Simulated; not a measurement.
# KMnF3 (Pm-3m): from the cell to its phonons

Aim: the vibrations of KMnF3 (Pm-3m), their spectra, and whether the structure is stable.

Main program and level: unnamed code; DFT PBEsol, scalar-relativistic, plane waves, PAW; PAW set soft_1.

## Step 1: The starting structure

Symmetry: Pm-3m, No. 221, cubic system. The conventional cell has a = 4.189 Å, b = 4.189 Å, c = 4.189 Å, α = 90.00°, β = 90.00°, γ = 90.00°. Nearest to K lie 12 F at 2.96 Å. Nearest to Mn lie 6 F at 2.09 Å. Nearest to F lie 2 Mn at 2.09 Å and 4 K at 2.96 Å. Farther neighbours and most contacts between anions are not listed.

## Step 2: A magnetic order at the starting cell, 5 atoms

Phonons depend on the magnetic state, so simple orders are compared first, at the starting cell. This run starts ferromagnetic.

input.yaml reads:

```yaml
crystal:
  lattice:
    - [4.1893, 0.0, 0.0]
    - [0.0, 4.1893, 0.0]
    - [0.0, 0.0, 4.1893]
  atoms:
    - { symbol: K, position: [0.5, 0.5, 0.5] }
    - { symbol: Mn, position: [0.0, 0.0, 0.0], spin: 4.0 }
    - { symbol: F, position: [0.5, 0.0, 0.0] }
    - { symbol: F, position: [0.0, 0.5, 0.0] }
    - { symbol: F, position: [0.0, 0.0, 0.5] }
kpoints:
  mp_grid: { grid: [8, 8, 8] }
hamiltonian:
  xc: pbesol
  pseudopotentials: { kind: paw, paw: { folder: soft_1 }, xc_functional: pbe }
scf:
  occupations: { method: gaussian, width: 0.05 }
  max_iter: 100
output:
  forces: true
  stress: true
  eigenvalues: true
  populations: true
magnetization:
  spin_polarized: true
```

Launch:

```sh
> dft run input.yaml --threads 4 --pin off --max-ram 10240MiB --backend cpu --events-out ev --progress --plain --runs-dir out
```

Numbers of over 12 decimals in the logs are rounded to 6 here.

Log:

```text
Engine: dft, x86_64-unknown-linux-gnu
Pseudopotentials: kind: paw
Pseudopotential: K, paw, valence charge 9, recommended cutoff 420 eV (normal), soft_1/K.paw
Pseudopotential: Mn, paw, valence charge 15, recommended cutoff 420 eV (normal), soft_1/Mn.paw
Pseudopotential: F, paw, valence charge 7, recommended cutoff 420 eV (normal), soft_1/F.paw
[...]
k-point 34 ↓: bands = [... 19 lower, 2.5543, 9.7183, 9.7183, 9.7183, 11.3006, 11.3006, 12.5684, 12.5684, ... 3 higher]
--- Löwdin populations: 5 sites ---
  site symbol       q [e]    m [muB]
     0      K      8.1824     0.0023
     1     Mn     13.6196     4.7182
     2      F      7.6737     0.0851
     3      F      7.6737     0.0851
     4      F      7.6737     0.0851
  spilling = 0.003934 (of n_electrons = 45.000000)
[key lines of the parts left out:]
SCF converged after 12 iterations
Magnetization: 5.0000 μB (25.0000 up, 20.0000 down)
Free energy (F): -7790.218191 eV
Fermi energy:    7.911726 eV
P = ⅓ Tr σ = -0.3724 GPa (-3.724 kbar)
```

Run time: 5 s. Hardware: 4 threads of Intel Xeon Platinum 8375C at 2.90GHz (Ice Lake), shared host; peak memory 0.5 GiB; 14 s of CPU time.

Numbers from this step:

| Item | Value |
| --- | --- |
| magnetization | 5 μB |
| absolute magnetization | 5.005 μB |
| site moments | 6.33e-4, 4.148, 0.07849, 0.07849, 0.07849 μB |
| pressure | -0.3724 GPa |
| gap on the k-mesh | 1.063 eV |
| volume per atom | 14.70 Å³ |
| gap by spin | 1.063, 6.262 eV |
| direct gap on mesh | 1.963 eV |

At this level the gap is 1.06 eV on the k-mesh of the self-consistent run, which can miss the band edges. The cell carries a net spin moment of 5.00 μB and an absolute one of 5.00 μB.

## Step 3: A magnetic order at the starting cell, 10 atoms

Phonons depend on the magnetic state, so simple orders are compared first, at the starting cell. This run starts antiferromagnetic, q = (0.5, 0.5, 0.5).

System of this step: KMnF3 (Pm-3m). It takes space group Pm-3m (No. 221, cubic). Conventional cell: a = 4.189 Å, b = 4.189 Å, c = 4.189 Å, α = 90.00°, β = 90.00°, γ = 90.00°. Nearest to K lie 12 F at 2.96 Å. Mn has 6 F at 2.09 Å nearest. F has 2 Mn at 2.09 Å and 4 K at 2.96 Å nearest. Farther neighbours and most contacts between anions are not listed.

input.yaml, the sections that differ from step 2:

```yaml
crystal:
  lattice:
    - [4.1893, 4.1893, 0.0]
    - [4.1893, 0.0, 4.1893]
    - [4.1893, 0.0, -4.1893]
  atoms:
    - { symbol: K, position: [0.5, 0.25, 0.75] }
    - { symbol: K, position: [0.5, 0.75, 0.25] }
    - { symbol: Mn, position: [0.0, 0.0, 0.0], spin: 4.0 }
    - { symbol: Mn, position: [0.0, 0.5, 0.5], spin: -4.0 }
    - { symbol: F, position: [0.0, 0.25, 0.25] }
    - { symbol: F, position: [0.0, 0.75, 0.75] }
    - { symbol: F, position: [0.5, 0.75, 0.75] }
    - { symbol: F, position: [0.5, 0.25, 0.25] }
    - { symbol: F, position: [0.0, 0.25, 0.75] }
    - { symbol: F, position: [0.0, 0.75, 0.25] }
# kpoints, hamiltonian, scf, output, magnetization: as in step 2
```

Log:

```text
[...]
Crystal: 10 atoms, lattice volume = 147.046 Å³
Basis set: ecut = 420 eV, 2891 PW (Γ), exchange–correlation on 80×80×80 points (8 copies of the dense FFT grid, shifted against one another)
Bands: 59, of which v1, the nominal top of the filled ones, is band 45 counted from 1 (44 counted from 0)
Symmetry: 48 space group operations
[...]
site symbol       q [e]    m [muB]
     0      K      8.1816     0.0000
     1      K      8.1816     0.0000
     2     Mn     13.6386     4.6373
     3     Mn     13.6386    -4.6373
     4      F      7.6687     0.0000
     5      F      7.6687     0.0000
     6      F      7.6687     0.0000
     7      F      7.6687     0.0000
     8      F      7.6687     0.0000
     9      F      7.6687     0.0000
  spilling = 0.003861 (of n_electrons = 90.000000)
[key lines of the parts left out:]
SCF converged after 11 iterations
Magnetization: 0.0000 μB (45.0000 up, 45.0000 down)
Free energy (F): -15580.607282 eV
Fermi energy:    7.596535 eV
P = ⅓ Tr σ = -1.1694 GPa (-11.694 kbar)
```

The job ended after 7.8 s (4 threads; peak memory 0.8 GiB; 27 s of CPU time).

At this level the gap is 2.29 eV on the k-mesh of the self-consistent run, which can miss the band edges. The cell carries a net spin moment of 0.00 μB and an absolute one of 9.42 μB, so the moments cancel.

## Step 4: A magnetic order at the starting cell, 10 atoms (run 2)

Phonons depend on the magnetic state, so simple orders are compared first, at the starting cell. This run starts antiferromagnetic, q = (0, 0, 0.5).

input.yaml, the sections that differ from step 3:

```yaml
crystal:
  lattice:
    - [4.1893, 0.0, 0.0]
    - [0.0, 4.1893, 0.0]
    - [0.0, 0.0, 8.3786]
  atoms:
    - { symbol: K, position: [0.5, 0.5, 0.25] }
    - { symbol: K, position: [0.5, 0.5, 0.75] }
    - { symbol: Mn, position: [0.0, 0.0, 0.0], spin: 4.0 }
    - { symbol: Mn, position: [0.0, 0.0, 0.5], spin: -4.0 }
    - { symbol: F, position: [0.5, 0.0, 0.0] }
    - { symbol: F, position: [0.5, 0.0, 0.5] }
    - { symbol: F, position: [0.0, 0.5, 0.0] }
    - { symbol: F, position: [0.0, 0.5, 0.5] }
    - { symbol: F, position: [0.0, 0.0, 0.25] }
    - { symbol: F, position: [0.0, 0.0, 0.75] }
kpoints:
  mp_grid: { grid: [8, 8, 4] }
# hamiltonian, scf, output, magnetization: as in step 3
```

Log:

```text
[...]
Crystal: 10 atoms, lattice volume = 147.046 Å³
Basis set: ecut = 420 eV, 2841 PW (Γ), exchange–correlation on 60×60×120 points (8 copies of the dense FFT grid, shifted against one another)
Bands: 59, of which v1, the nominal top of the filled ones, is band 45 counted from 1 (44 counted from 0)
Symmetry: 16 space group operations
[...]
site symbol       q [e]    m [muB]
     0      K      8.1821     0.0000
     1      K      8.1821     0.0000
     2     Mn     13.6267     4.6893
     3     Mn     13.6267    -4.6893
     4      F      7.6729     0.0831
     5      F      7.6729    -0.0831
     6      F      7.6729     0.0831
     7      F      7.6729    -0.0831
     8      F      7.6696     0.0000
     9      F      7.6696     0.0000
  spilling = 0.003907 (of n_electrons = 90.000000)
[key lines of the parts left out:]
SCF converged after 12 iterations
Magnetization: 0.0000 μB (45.0000 up, 45.0000 down)
Free energy (F): -15580.498738 eV
Fermi energy:    8.049438 eV
P = ⅓ Tr σ = -0.6587 GPa (-6.587 kbar)
```

Elapsed: 9.2 s, on 4 threads; peak memory 0.91 GiB; 34 s of CPU time.

The cell carries a net spin moment of 0.00 μB and an absolute one of 9.80 μB, so the moments cancel.

## Step 5: The orders compared

An antiferromagnetic start is carried into the relaxation if it ends more than 3 meV per atom below the ferromagnetic start.

Numbers from this step:

```
start carried on : antiferromagnetic, q = (0.5, 0.5, 0.5)
```

Orders, by row:

```tsv
starting order	atoms	energy from the first start (meV/atom)	largest moment (μB)	gap on mesh (eV)	net moment of the cell (μB)	order kept
ferromagnetic	5	0	4.15	1.06	5	yes
antiferromagnetic, q = (0.5, 0.5, 0.5)	10	-17.1	4.09	2.29	0	yes
antiferromagnetic, q = (0, 0, 0.5)	10	-6.2	4.13	1.31	0	yes
```

The start carried on is the antiferromagnetic, q = (0.5, 0.5, 0.5) one.

[end of part 1 of 3]

[Logs are printed without paths, hosts, clocks, repeated set-up lines and the standing remarks that a program may print on its own settings, such as how far it seeks lower states.]

[Hosts, paths, dates, database ids (printed as entryN), source tags and the programs' standing remarks are cut or masked in the printed files.]
